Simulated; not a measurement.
# One crystal, many levels of theory: TeMoS (2H monolayer (Janus))

Aim: the gap of TeMoS (2H monolayer (Janus)) at several levels of theory on one structure, with the time that each takes.

Main program and level: unnamed code; density functionals, hybrids and G0W0, plane waves, PAW.

## 1. The structure

The cell holds 3 atoms: 1 Mo, 1 S and 1 Te. Its edges and angles: a = 3.367 Å, b = 3.367 Å, c = 30.000 Å, α = 90.0°, β = 90.0°, γ = 120.0°. Vacuum lies along c.

The structure was relaxed with PBE. The runs that relaxed it are not among those shown. Spin-orbit coupling is left out unless a step names it. The default PAW set here is soft_2. Its files were made with PBE. The Coulomb interaction is cut off across the vacuum.

## 2. PBE on the 6×6×1 mesh

Levels along a band path and on the mesh show where this functional puts the band edges.

This step: DFT, PBE, plane waves, PAW.

input.yaml

```yaml
crystal:
  lattice:
    - [3.3671754282, 0.0, 0.0]
    - [-1.6835877141, 2.9160594598, 0.0]
    - [0.0, 0.0, 30.0]
  atoms:
    - { symbol: Mo, position: [0.3333333333, 0.6666666667, 0.5072013274] }
    - { symbol: S, position: [0.6666666667, 0.3333333333, 0.5562519844] }
    - { symbol: Te, position: [0.6666666667, 0.3333333333, 0.4437480156] }
  periodic: [true, true, false]
kpoints:
  mp_grid: { grid: [6, 6, 1] }
  band_path:
    path:
      - [0, 0, 0]
      - [0.5, 0, 0]
      - [0.3333333333333, 0.3333333333333, 0]
      - [0, 0, 0]
    npoints: 10
hamiltonian:
  xc: pbe
scf:
  occupations: { method: fermi_dirac, width: 0.02 }
  n_extra_bands: 5
output:
  eigenvalues: true
  write_density: true
  write_potential: true
  elf: true
  volumetric_format: npy
```

Launch:

```bash
dft run input.yaml --threads 3 --pin off --max-ram 92160MiB --backend cuda --events-out ev --progress --plain --runs-dir out --devices 1 --max-vram 13GiB
```

Numbers of over 12 decimals in the logs are rounded to 6 here.

Output:

```text
scf.n_extra_bands = 5 over 18 filled bands (N_el = 36.0): the run solves 23 bands
GPUs: using 1 of 1 available (devices: 1).
Engine: dft, x86_64-unknown-linux-gnu
Pseudopotentials: kind: paw
Pseudopotential: Mo, paw, valence charge 14, recommended cutoff 420 eV (normal), Mo.paw
Pseudopotential: S, paw, valence charge 6, recommended cutoff 420 eV (normal), S.paw
Pseudopotential: Te, paw, valence charge 16, recommended cutoff 420 eV (normal), Te.paw
Functional definition: PBE
  parameter kappa = 0.804
  parameter beta = 0.066725
  exchange = pbe_x(kappa = kappa, mu = beta*pi^2/3)
  correlation = pbe_c(beta = beta)
device memory: the entry about to start is reckoned to put 3.7 GiB on a device that reports 27.6 GiB free (of which the cap on the GPU budget leaves the run 13.0 GiB)
GPU FFT provider: cuFFT
GPU libraries: cuBLAS 13.8.2, cuFFT 12.4.0, cuSOLVER 12.3.4
Crystal: 3 atoms, lattice volume = 294.567 Å³
Basis set: ecut = 420 eV, 5825 PW (Γ)
Bands: 23, of which v1, the nominal top of the filled ones, is band 18 counted from 1 (17 counted from 0)
Symmetry: 6 space group operations
Space group: P3m1 (ITA 156), of the structure as read, at distance tolerance 6.7e-5 Å
k-points: 7 of 36 (time reversal used)
Non-local potential: Mo, projectors of the file, l = 0: 3, l = 1: 2, l = 2: 2, l = 3: 1
Non-local potential: S, projectors of the file, l = 0: 2, l = 1: 2, l = 2: 2
Non-local potential: Te, projectors of the file, l = 0: 2, l = 1: 2, l = 2: 2, l = 3: 2
PAW form: soft (Blöchl's): semilocal exchange-correlation on the pseudo side does not see the compensation charge
PAW one-centre angular grid: Mo, 590 points (default); XC on 64 Gauss nodes
PAW one-centre angular grid: S, 110 points (default); XC on 64 Gauss nodes
PAW one-centre angular grid: Te, 590 points (default); XC on 64 Gauss nodes
Initial density: superposition of atomic densities (neutral atoms: chi_scale 0, normalization atom), corrected by the library's trained network
Initial wavefunctions: pseudopotential atomic-orbital guess
GPU buffer pool allocated for 124416 grid points (all kernels)
GPU transforms: local potential and band sums: pruned to the plane-wave sphere, on 24×24×216
Functional: x = pbe(κ = 0.804, μ = 0.219515), c = pbe(β = 0.066725)
SCF iter   1: F=—  HF=-12839.562448 eV  |F-HF|=—  |Δ(HF+E_count)|=         —  Δρ=2.62e-3  dr2=2.61e-2  ethr=1.77e-3  ⟨swp⟩=16.1  Hψ=1418  notcnv=0
preconditioner: auto → Resta (q_TF=auto, 1.922 Å⁻¹)  ε∞=2.4  [insulator: Δε(μ)=0.997 eV  Ē_g=7.842 eV  σ=0.020 eV  W_gap=1.00  n_scr=18 (ndim 8)  ℏωp=9.2 eV  f_vac=0.755  D(μ)=0.00/eV (n_scr^D=0)  ε∞_Penn≈2.4  vacuum switching on, ρ_ref=4.5e-3 e/Å³]
SCF iter   2: F=—  HF=-12839.571201 eV  |F-HF|=—  |Δ(HF+E_count)|=   8.75e-3  Δρ=1.80e-3  dr2=6.95e-2  ethr=7.24e-5  ⟨swp⟩=4.3  Hψ=411  notcnv=0  defer=6
SCF iter   3: F=—  HF=-12839.567521 eV  |F-HF|=—  |Δ(HF+E_count)|=   3.68e-3  Δρ=1.13e-3  dr2=9.11e-3  ethr=7.24e-5  ⟨swp⟩=3.6  Hψ=256  notcnv=0  defer=6
SCF iter   4: F=—  HF=-12839.568426 eV  |F-HF|=—  |Δ(HF+E_count)|=   9.05e-4  Δρ=4.21e-4  dr2=1.10e-3  ethr=2.53e-5  ⟨swp⟩=2.3  Hψ=214  notcnv=0  defer=6
SCF iter   5: F=—  HF=-12839.568631 eV  |F-HF|=—  |Δ(HF+E_count)|=   2.05e-4  Δρ=1.85e-4  dr2=1.28e-4  ethr=3.07e-6  ⟨swp⟩=3.1  Hψ=256  notcnv=0  defer=6
SCF iter   6: F=—  HF=-12839.568554 eV  |F-HF|=—  |Δ(HF+E_count)|=   7.67e-5  Δρ=5.01e-5  dr2=6.40e-6  ethr=3.56e-7  ⟨swp⟩=3.7  Hψ=336  notcnv=0  defer=6
SCF iter   7: F=—  HF=-12839.568851 eV  |F-HF|=—  |Δ(HF+E_count)|=   2.97e-4  Δρ=1.15e-5  dr2=3.16e-7  ethr=1.78e-8  ⟨swp⟩=3.6  Hψ=356  notcnv=0  defer=6
SCF iter   8: F=-12839.568852 eV  HF=-12839.568851 eV  |F-HF|=2.35e-7  |Δ(HF+E_count)|=   8.30e-7  Δρ=4.32e-6  dr2=4.87e-8  ethr=2.78e-10  ⟨swp⟩=14.7  Hψ=695  notcnv=0
SCF 1 converged in 8 iterations: F = -12839.568852 eV  dr2 = 4.87e-8
[...]
device memory: the entry about to start is reckoned to put 2.2 GiB on a device that reports 26.0 GiB free (of which the cap on the GPU budget leaves the run 13.0 GiB)
NSCF: frozen V_eff on 31 k-points, pencils in batches of 32, up to order 104
WARN: The output density's exchange-correlation potential varies sharply where the density is thin. Do not read a vacuum level from v_tot or v_xc, or from such a field of the output density. On a cell that repeats whose density bears no net charge and no dipole along the vacuum's axis use v_es (v_loc + v_h of the components); under efield.dipole_correction with no amplitude use v_es + v_field, which holds any externa [...]
SCF converged after 8 iterations
Free energy (F): -12839.568852 eV
Harris-Foulkes:  -12839.568851 eV  (|F-HF|=2.35e-7)
Internal energy: -12839.568852 eV  (E = F + TS)
E sigma→0 (E₀):  -12839.568852 eV
Fermi energy:    -4.619028 eV
--- Per-component energies (eV) ---
  E_band       = -974.186423
  E_kinetic    = 728.695753
  E_local      = -73001.199293  (includes V_loc(G=0)·N_el)
  E_nonlocal   = -138.679098
  E_hartree    = 36193.437296
  E_xc         = -404.999439
  E_vxc        = -420.761292  (∫ρ·V_xc dr)
  E_paw        = -8464.142084  (= ΣΔE_a)
  E_vpaw       = -529.115181  (= ΣTr[D̂ρ^β])
  E_aug_tail   = -0.000132  (compensation charges beyond the density's cutoff)
  E_ewald      = 32247.318145
  E_smearing   = -0.000000  (= −TS)
  E_closure    = -0.000000  (closes the sum)
  Σ components = -12839.568852   (vs F -12839.568852, Δ=0.00e0)
--- Band table (eV; the first three rows and the last of 7) ---
  k-point 0: bands = [... 14 lower, -7.6488, -6.1736, -6.1736, -5.1118, -2.6677 (-2.6677°), -2.6677 (-2.6677°), -1.6363, -1.6363, ... 1 higher]
  k-point 1: bands = [... 14 lower, -7.6481, -6.6582, -6.3892, -5.3687, -3.3032, -2.7959, -2.7011, -1.8571, ... 1 higher]
  k-point 2: bands = [... 14 lower, -8.0101, -7.1366, -6.1221, -6.0631, -3.7975, -3.3845, -2.2432, -1.5469, ... 1 higher]
  k-point 6: bands = [... 14 lower, -8.6000, -8.2791, -7.2278, -5.5128, -4.1123, -3.0355, -2.3794, -1.0898, ... 1 higher]
  ° read free of the cell's end (the report's vacuum.weakly_bound_levels)
```

Run time: 10 s. Hardware: 1 × NVIDIA H100 80GB HBM3 (shared by 6 runs) with 3 threads of AMD EPYC 7R13 (Zen 3), shared host; peak memory 1 GiB.

In the SCF lines HF is the Harris–Foulkes energy and dr2 the Hartree energy of the density residual, in eV; the loop may stop once dr2 is under the threshold and the program's other checks hold. Hψ counts applications of the Hamiltonian.

Numbers from this step:

* filled bands: 18
* gap: 0.9996 eV
* valence top at: Γ
* conduction bottom at: K
* least direct gap: 1.401 eV
* cell height: 30.00 Å
* thickness between outer atoms: 3.375 Å
* ionisation potential (top face): 5.848 eV
* electron affinity (top face): 4.848 eV

Over mesh and path the gap is 1.000 eV, from k = Γ to k = (0.333, 0.333, 0.000). The least direct gap found is 1.401 eV, at k = (0.333, 0.333, 0.000). The program's warnings for this run: xc potential rough in thin density.

## 3. PBE+SOC on the 9×9×1 mesh

This run has two-component orbitals with spin-orbit coupling.

This step: DFT, PBE with spin-orbit coupling, plane waves, PAW.

input.yaml: that of step 2 with these lines changed.

```diff
@@ -11,3 +11,3 @@
 kpoints:
-  mp_grid: { grid: [6, 6, 1] }
+  mp_grid: { grid: [9, 9, 1] }
   band_path:
@@ -23,3 +23,6 @@
   occupations: { method: fermi_dirac, width: 0.02 }
-  n_extra_bands: 5
+  n_extra_bands: 10
+magnetization:
+  noncollinear: true
+  spin_orbit: true
 output:
```

Output:

```text
[...]
GPUs: using 1 of 1 available (devices: 1).
[...]
non-collinear run that drives no moment, with spin-orbit: no starting moment large enough to seed its density (crystal.atoms[].spin), no starting occupations that ask for one, no magnetisation constraint and no magnetic field, so the semilocal B_xc is pinned to zero
[...]
GPU FFT provider: cuFFT
GPU libraries: cuBLAS 13.8.2, cuFFT 12.4.0, cuSOLVER 12.3.4
Crystal: 3 atoms, lattice volume = 294.567 Å³
Basis set: ecut = 420 eV, 5825 PW (Γ)
Bands: 46, of which v1, the nominal top of the filled ones, is band 36 counted from 1 (35 counted from 0)
Symmetry: 6 space group operations + 6 with time reversal
[...]
k-points: 12 of 81 (time reversal used)
Projection manifold: j_resolved (fully-relativistic pseudo-atomic orbitals)
[...]
GPU buffer pool allocated for 124416 grid points (all kernels)
[...]
Absolute magnetization: 0.0000 μB (∫|m|)
  site 0: m = (+0.0000, +0.0000, +0.0000) μB, |m| = 0.0000 μB  (R = 1.01 Å)
  site 1: m = (+0.0000, +0.0000, +0.0000) μB, |m| = 0.0000 μB  (R = 1.01 Å)
  site 2: m = (+0.0000, +0.0000, +0.0000) μB, |m| = 0.0000 μB  (R = 1.12 Å)
Free energy (F): -12843.452353 eV
[...]
Internal energy: -12843.452353 eV  (E = F + TS)
E sigma→0 (E₀):  -12843.452353 eV
Fermi energy:    -4.610999 eV
[...]
--- Band table (eV; the first three rows and the last of 12) ---
  k-point 0: bands = [... 32 lower, -6.0954, -6.0954, -5.1010, -5.1010, -2.6916 (-2.6916°), -2.6916 (-2.6916°), -2.6413 (-2.6413°), -2.6413 (-2.6413°), ... 6 higher]
  k-point 1: bands = [... 32 lower, -6.2685, -6.2352, -5.2026, -5.1660, -2.9284, -2.8545, -2.6628, -2.6476, ... 6 higher]
  k-point 2: bands = [... 32 lower, -6.3797, -6.3234, -5.6508, -5.6184, -3.7072, -3.6957, -2.9387, -2.9279, ... 6 higher]
  k-point 11: bands = [... 32 lower, -7.2292, -7.2122, -5.5959, -5.4081, -4.1188, -4.0921, -3.0273, -3.0231, ... 6 higher]
  ° read free of the cell's end (the report's vacuum.weakly_bound_levels)
[key lines of the parts left out:]
SCF converged after 11 iterations
Magnetization: |M| = 0.0000 μB,  M = (+0.0000, +0.0000, +0.0000) μB
```

Wall time 18 s (1 × NVIDIA H100 80GB HBM3 (shared by 6 runs) with 3 threads); peak memory 1.4 GiB.

This step gave:

```
filled bands                    : 36
gap                             : 0.9814 eV
valence top at                  : k = (0.050, 0.000, 0.000)
conduction bottom at            : K
least direct gap                : 1.289 eV
cell height                     : 30.00 Å
thickness between outer atoms   : 3.375 Å
ionisation potential (top face) : 5.843 eV
electron affinity (top face)    : 4.861 eV
```

Over mesh and path the gap is 0.981 eV, from k = (0.050, 0.000, 0.000) to k = (0.333, 0.333, 0.000). The least direct gap found is 1.289 eV, at k = (0.333, 0.333, 0.000). PBE+SOC against PBE: 0.981 − 1.000 = −0.019 eV. The runs also differ in mesh (6×6×1 and 9×9×1), and the valence top lies at another k point, so how much of this comes from spin-orbit coupling alone is not known. The program's warnings for this run: xc potential rough in thin density.

## 4. HSE06 on the 6×6×1 mesh

HSE06 mixes in a quarter of exact exchange at short range.

This step: DFT, HSE06, plane waves, PAW.

input.yaml

```yaml
crystal:
  lattice:
    - [3.3671754282, 0.0, 0.0]
    - [-1.6835877141, 2.9160594598, 0.0]
    - [0.0, 0.0, 30.0]
  atoms:
    - { symbol: Mo, position: [0.3333333333, 0.6666666667, 0.5072013274] }
    - { symbol: S, position: [0.6666666667, 0.3333333333, 0.5562519844] }
    - { symbol: Te, position: [0.6666666667, 0.3333333333, 0.4437480156] }
  periodic: [true, true, false]
kpoints:
  mp_grid: { grid: [6, 6, 1] }
  band_path:
    path: [[0.0, 0.0, 0.0], [0.5, 0.0, 0.0], [0.3333333333, 0.3333333333, 0.0]]
    npoints: 1
hamiltonian:
  xc: hse06
scf:
  occupations: { method: fixed }
  n_extra_bands: 5
  convergence: { dr2_threshold: 1.0e-10 }
output:
  eigenvalues: true
```

Output:

```text
[...]
GPUs: using 1 of 1 available (devices: 1).
[...]
davidson cushion auto → on  (no smearing: the cushion is to keep the highest requested band from converging to the state above it; pin scf.eigensolver.cushion to override)
[...]
GPU FFT provider: cuFFT
GPU libraries: cuBLAS 13.8.2, cuFFT 12.4.0, cuSOLVER 12.3.4
Crystal: 3 atoms, lattice volume = 294.567 Å³
Basis set: ecut = 420 eV, 5825 PW (Γ)
[...]
k-point 0: bands = [... 14 lower, -8.3694, -6.6918, -6.6918, -5.5168, -2.3809, -2.3809, -1.3472, -1.3472, ... 1 higher]
  k-point 1: bands = [... 14 lower, -8.3938, -7.2335, -6.9445, -5.8317, -3.1361, -2.5058, -2.4612, -1.5396, ... 1 higher]
  k-point 2: bands = [... 14 lower, -8.7908, -7.8052, -6.6670, -6.6045, -3.6682, -3.2314, -1.9047, -1.1456, ... 1 higher]
  k-point 6: bands = [... 14 lower, -9.4852, -9.0950, -7.9502, -5.8941, -4.0573, -2.8294, -2.0769, -0.5925, ... 1 higher]
  the weakly bound empty levels are not read free of the cell's end (exact_exchange)
[key lines of the parts left out:]
Free energy (F): -12846.438320 eV
Fermi energy:    -5.516759 eV
```

The job ended after 39 s (1 × NVIDIA H100 80GB HBM3 (shared by 6 runs) with 3 threads; peak memory 1.6 GiB; 33 s of CPU time).

Numbers from this step:

- gap: 1.459 eV
- valence top at: Γ
- conduction bottom at: K
- least direct gap: 1.837 eV
- ionisation potential (top face): 6.315 eV
- electron affinity (top face): 4.855 eV
- exact-exchange fraction: 0.25

Over mesh and listed points the gap is 1.459 eV, from k = Γ to k = (0.333, 0.333, 0.000). The least direct gap found is 1.837 eV, at k = (0.333, 0.333, 0.000). HSE06 against PBE: 1.459 − 1.000 = +0.459 eV, with the same mesh, files and cutoff, and both edges at the same k points.

## 5. PBE0 on the 6×6×1 mesh

PBE0 mixes in a quarter of exact exchange at all distances.

This step: DFT, PBE0, plane waves, PAW.

input.yaml: that of step 4 with these lines changed.

```diff
@@ -16,3 +16,3 @@
 hamiltonian:
-  xc: hse06
+  xc: pbe0
 scf:
@@ -20,3 +20,2 @@
   n_extra_bands: 5
-  convergence: { dr2_threshold: 1.0e-10 }
 output:
```

Output:

```text
[...]
GPUs: using 1 of 1 available (devices: 1).
[...]
GPU FFT provider: cuFFT
GPU libraries: cuBLAS 13.8.2, cuFFT 12.4.0, cuSOLVER 12.3.4
Crystal: 3 atoms, lattice volume = 294.567 Å³
Basis set: ecut = 420 eV, 5825 PW (Γ)
Bands: 23, of which v1, the nominal top of the filled ones, is band 18 counted from 1 (17 counted from 0)
Symmetry: 6 space group operations
[...]
k-points: 7 of 36 (time reversal used)
[...]
k-point 0: bands = [... 14 lower, -8.7679, -7.0518, -7.0518, -5.8694, -2.0288, -2.0288, -1.0735, -0.9741, ... 1 higher]
  k-point 1: bands = [... 14 lower, -8.7913, -7.5933, -7.3114, -6.1891, -2.7945, -2.1519, -2.1054, -1.1704, ... 1 higher]
  k-point 2: bands = [... 14 lower, -9.1787, -8.1845, -7.0255, -6.9786, -3.3188, -2.8901, -1.5386, -0.7707, ... 1 higher]
  k-point 6: bands = [... 14 lower, -9.8838, -9.4871, -8.3310, -6.2346, -3.7373, -2.4811, -1.6980, -0.2066, ... 1 higher]
  the weakly bound empty levels are not read free of the cell's end (exact_exchange)
[key lines of the parts left out:]
Free energy (F): -12845.374385 eV
Fermi energy:    -5.869445 eV
```

It took 35 s on 1 × NVIDIA H100 80GB HBM3 (shared by 6 runs) with 3 threads; peak memory 1.6 GiB.

This step gave:

```
gap                             : 2.132 eV
valence top at                  : Γ
conduction bottom at            : K
least direct gap                : 2.497 eV
ionisation potential (top face) : 6.677 eV
electron affinity (top face)    : 4.544 eV
exact-exchange fraction         : 0.25
```

Over mesh and listed points the gap is 2.132 eV, from k = Γ to k = (0.333, 0.333, 0.000). The least direct gap found is 2.497 eV, at k = (0.333, 0.333, 0.000). PBE0 against HSE06: 2.132 − 1.459 = +0.673 eV, with the same mesh, files and cutoff, and both edges at the same k points.

## 6. G0W0@PBE, 9×9×1 mesh, 771 empty bands, screening to 110 eV

G0W0 replaces the xc potential by a self-energy built once from the orbitals of the start. Levels are corrected in the window of bands that the input names, at points of the mesh.

This step: G0W0 on PBE, plane waves, PAW.

input.yaml: that of step 5 with these lines changed.

```diff
@@ -11,12 +11,13 @@
 kpoints:
-  mp_grid: { grid: [6, 6, 1] }
-  band_path:
-    path: [[0.0, 0.0, 0.0], [0.5, 0.0, 0.0], [0.3333333333, 0.3333333333, 0.0]]
-    npoints: 1
+  mp_grid: { grid: [9, 9, 1] }
 hamiltonian:
-  xc: pbe0
+  xc: pbe
 scf:
   occupations: { method: fixed }
-  n_extra_bands: 5
-output:
-  eigenvalues: true
+  convergence: { dr2_threshold: 1.0e-10 }
+gw:
+  n_empty_bands: 771
+  ecut_chi: 110.0
+  qp_bands: [v2, c2]
+  qp_kpoints: band_edges
+  screening: { model: contour_deformation }
```

Output:

```text
GPUs: using 1 of 1 available (devices: 1).
[...]
GPU FFT provider: cuFFT
GPU libraries: cuBLAS 13.8.2, cuFFT 12.4.0, cuSOLVER 12.3.4
Crystal: 3 atoms, lattice volume = 294.567 Å³
Basis set: ecut = 420 eV, 5825 PW (Γ)
Bands: 22, of which v1, the nominal top of the filled ones, is band 18 counted from 1 (17 counted from 0)
Symmetry: 6 space group operations
[...]
k-points: 12 of 81 (time reversal used)
[...]
1    20     -2.6033   -14.0078    -4.1738   -18.6158  0.6787    -2.1597    -2.1690  root
[...]
11    17     -7.2278   -18.9188     2.0797   -16.4612  0.6879    -7.6131    -7.6056  root
    11    18     -5.5133   -18.3133     0.1500   -18.0757  0.6988    -5.6011    -5.6009  root
    11    19     -4.1115   -15.7072    -3.7430   -19.9678  0.6891    -3.5846    -3.5939  root
    11    20     -3.0353   -13.3605    -4.0949   -17.9333  0.7004    -2.5467    -2.5575  root
[key lines of the parts left out:]
SCF converged after 11 iterations
Free energy (F): -12839.569669 eV
Fermi energy:    -5.111168 eV
```

Wall time 5.1 min (1 × NVIDIA H100 80GB HBM3 (shared by 6 runs) with 3 threads); peak memory 3.4 GiB.

This step gave:

```
bands summed                                    : 789
plane waves in the screening matrix             : 741
G0W0 gap over the corrected points              : 1.718 eV
k of the valence top                            : 0, 0, 0
k of the conduction bottom                      : 0.3333, 0.3333, 0
starting gap on the mesh                        : 0.9997 eV
Z at the valence top                            : 0.6963
Z at the conduction bottom                      : 0.6891
least direct G0W0 gap over the corrected points : 2.007 eV
```

Over all 12 irreducible mesh points the G0W0 gap is 1.718 eV, from k = Γ to k = (0.333, 0.333, 0.000). The PBE gap of this run on the mesh is 1.000 eV. The two states that bound the G0W0 gap lie that far apart at the start, so the correction of the gap is 1.718 − 1.000 = +0.718 eV.

(Continued in part 2 of 2.)

[Paths, hosts, dates, memory and timing lines, banners, echoed tables and standing remarks are left out of the program output.]

[Logs are printed without paths, hosts, clocks, repeated set-up lines and the standing remarks that a program may print on its own settings, such as how far it seeks lower states.]

[Runs of the session that timed out or met a known fault of the program may be left out.]

[Cells called generated may have been cut or substituted from an entry of the Crystallography Open Database or the Materials Project.]

[Hosts, paths, dates, database ids (printed as entryN), source tags and the programs' standing remarks are cut or masked in the printed files.]
